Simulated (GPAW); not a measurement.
## C chain with an Ag atom bridging one bond: current against bias, fitted and tested on a withheld row

System: C chain with an Ag atom bridging one bond, 12 C and 1 Ag in the cell. Cell as run: a = 9.000, b = 9.000, c = 15.560 Å, angles 90.0, 90.0, 90.0°, 13 atoms. From the study “Ballistic transport through a C chain with an Ag atom bridging one bond, cheap and dear”.

Method: GPAW LCAO, PAW setups; Landauer transmission from Green's functions with principal layers (ASE), zero bias; GPAW LCAO, PAW setups; Landauer transmission from Green's functions with principal layers (ASE), zero bias (GPAW 26.7.0). Settings shared by all rows: DZP basis, PBE, grid spacing 0.2 Å, smearing width 0.1 eV, energies (-3, 3, 0.075) eV, broadening 0.0001 eV, 1×1×5 SCF mesh, 22 k-points along the leads, period 5.12 Å, temperature 300 K. The geometry was built from estimated bond lengths and not relaxed, so the numbers describe this model structure. The run had no spin polarisation, so a magnetic state, which chains and small molecules with open shells often have, wasn't tested. The currents use the zero-bias T(E) throughout, which holds only while the bias is small against the distance to the nearest feature.

Current through one cell, from the zero-bias transmission. not self-consistent under bias; the bias window is split evenly.

Results; the value marked ? is withheld:

```
bias (V)  current (μA)
     0.1          14.8
     0.2          29.5
     0.5             ?
       1         137.6
     1.5         201.2
       2         271.1
```

**Question.** Fit the rows given and predict the current at bias = 0.5 V.

**Law.** With a transmission fixed at zero bias and a window split evenly, the current is odd in the bias: the first term is the conductance and the next ones follow the change of the transmission across the window. In symbols, I = c1 V + c3 V³ + c5 V⁵, with current in μA.

**Fit.** Least squares on 5 rows gives c1 = 144.317, c3 = -7.6732 and c5 = 1.3715.

```
bias (V)  computed     fit  computed − fit
     0.1      14.8   14.42            0.38
     0.2      29.5   28.80            0.70
       1     137.6  138.02           -0.42
     1.5     201.2  200.99            0.21
       2     271.1  271.14           -0.04
```

In this fit the linear term is a conductance of 1.86 G₀ (G₀ = 77.48 μS).

**Prediction.** At bias = 0.5 V the law predicts 71.24 μA. The computed value is 73.4 μA, 2.16 above the prediction (3.0 % of it). The row lies between fitted rows, so this is an interpolation. The miss is 5.3 times the rms residual of the fit, 0.41.

The run (GPAW, transmission, PBE, LCAO, AgC12, 13 atoms, k-mesh 1×1×5, basis dzp, transverse mesh 1×1) took 23 s on 1 thread of Arm Neoverse V2, shared host.

[Logs are printed without paths, hosts, clocks, repeated set-up lines and the standing remarks that a program may print on its own settings, such as how far it seeks lower states.]

[Hosts, paths, dates, database ids (printed as entryN), source tags and the programs' standing remarks are cut or masked in the printed files.]
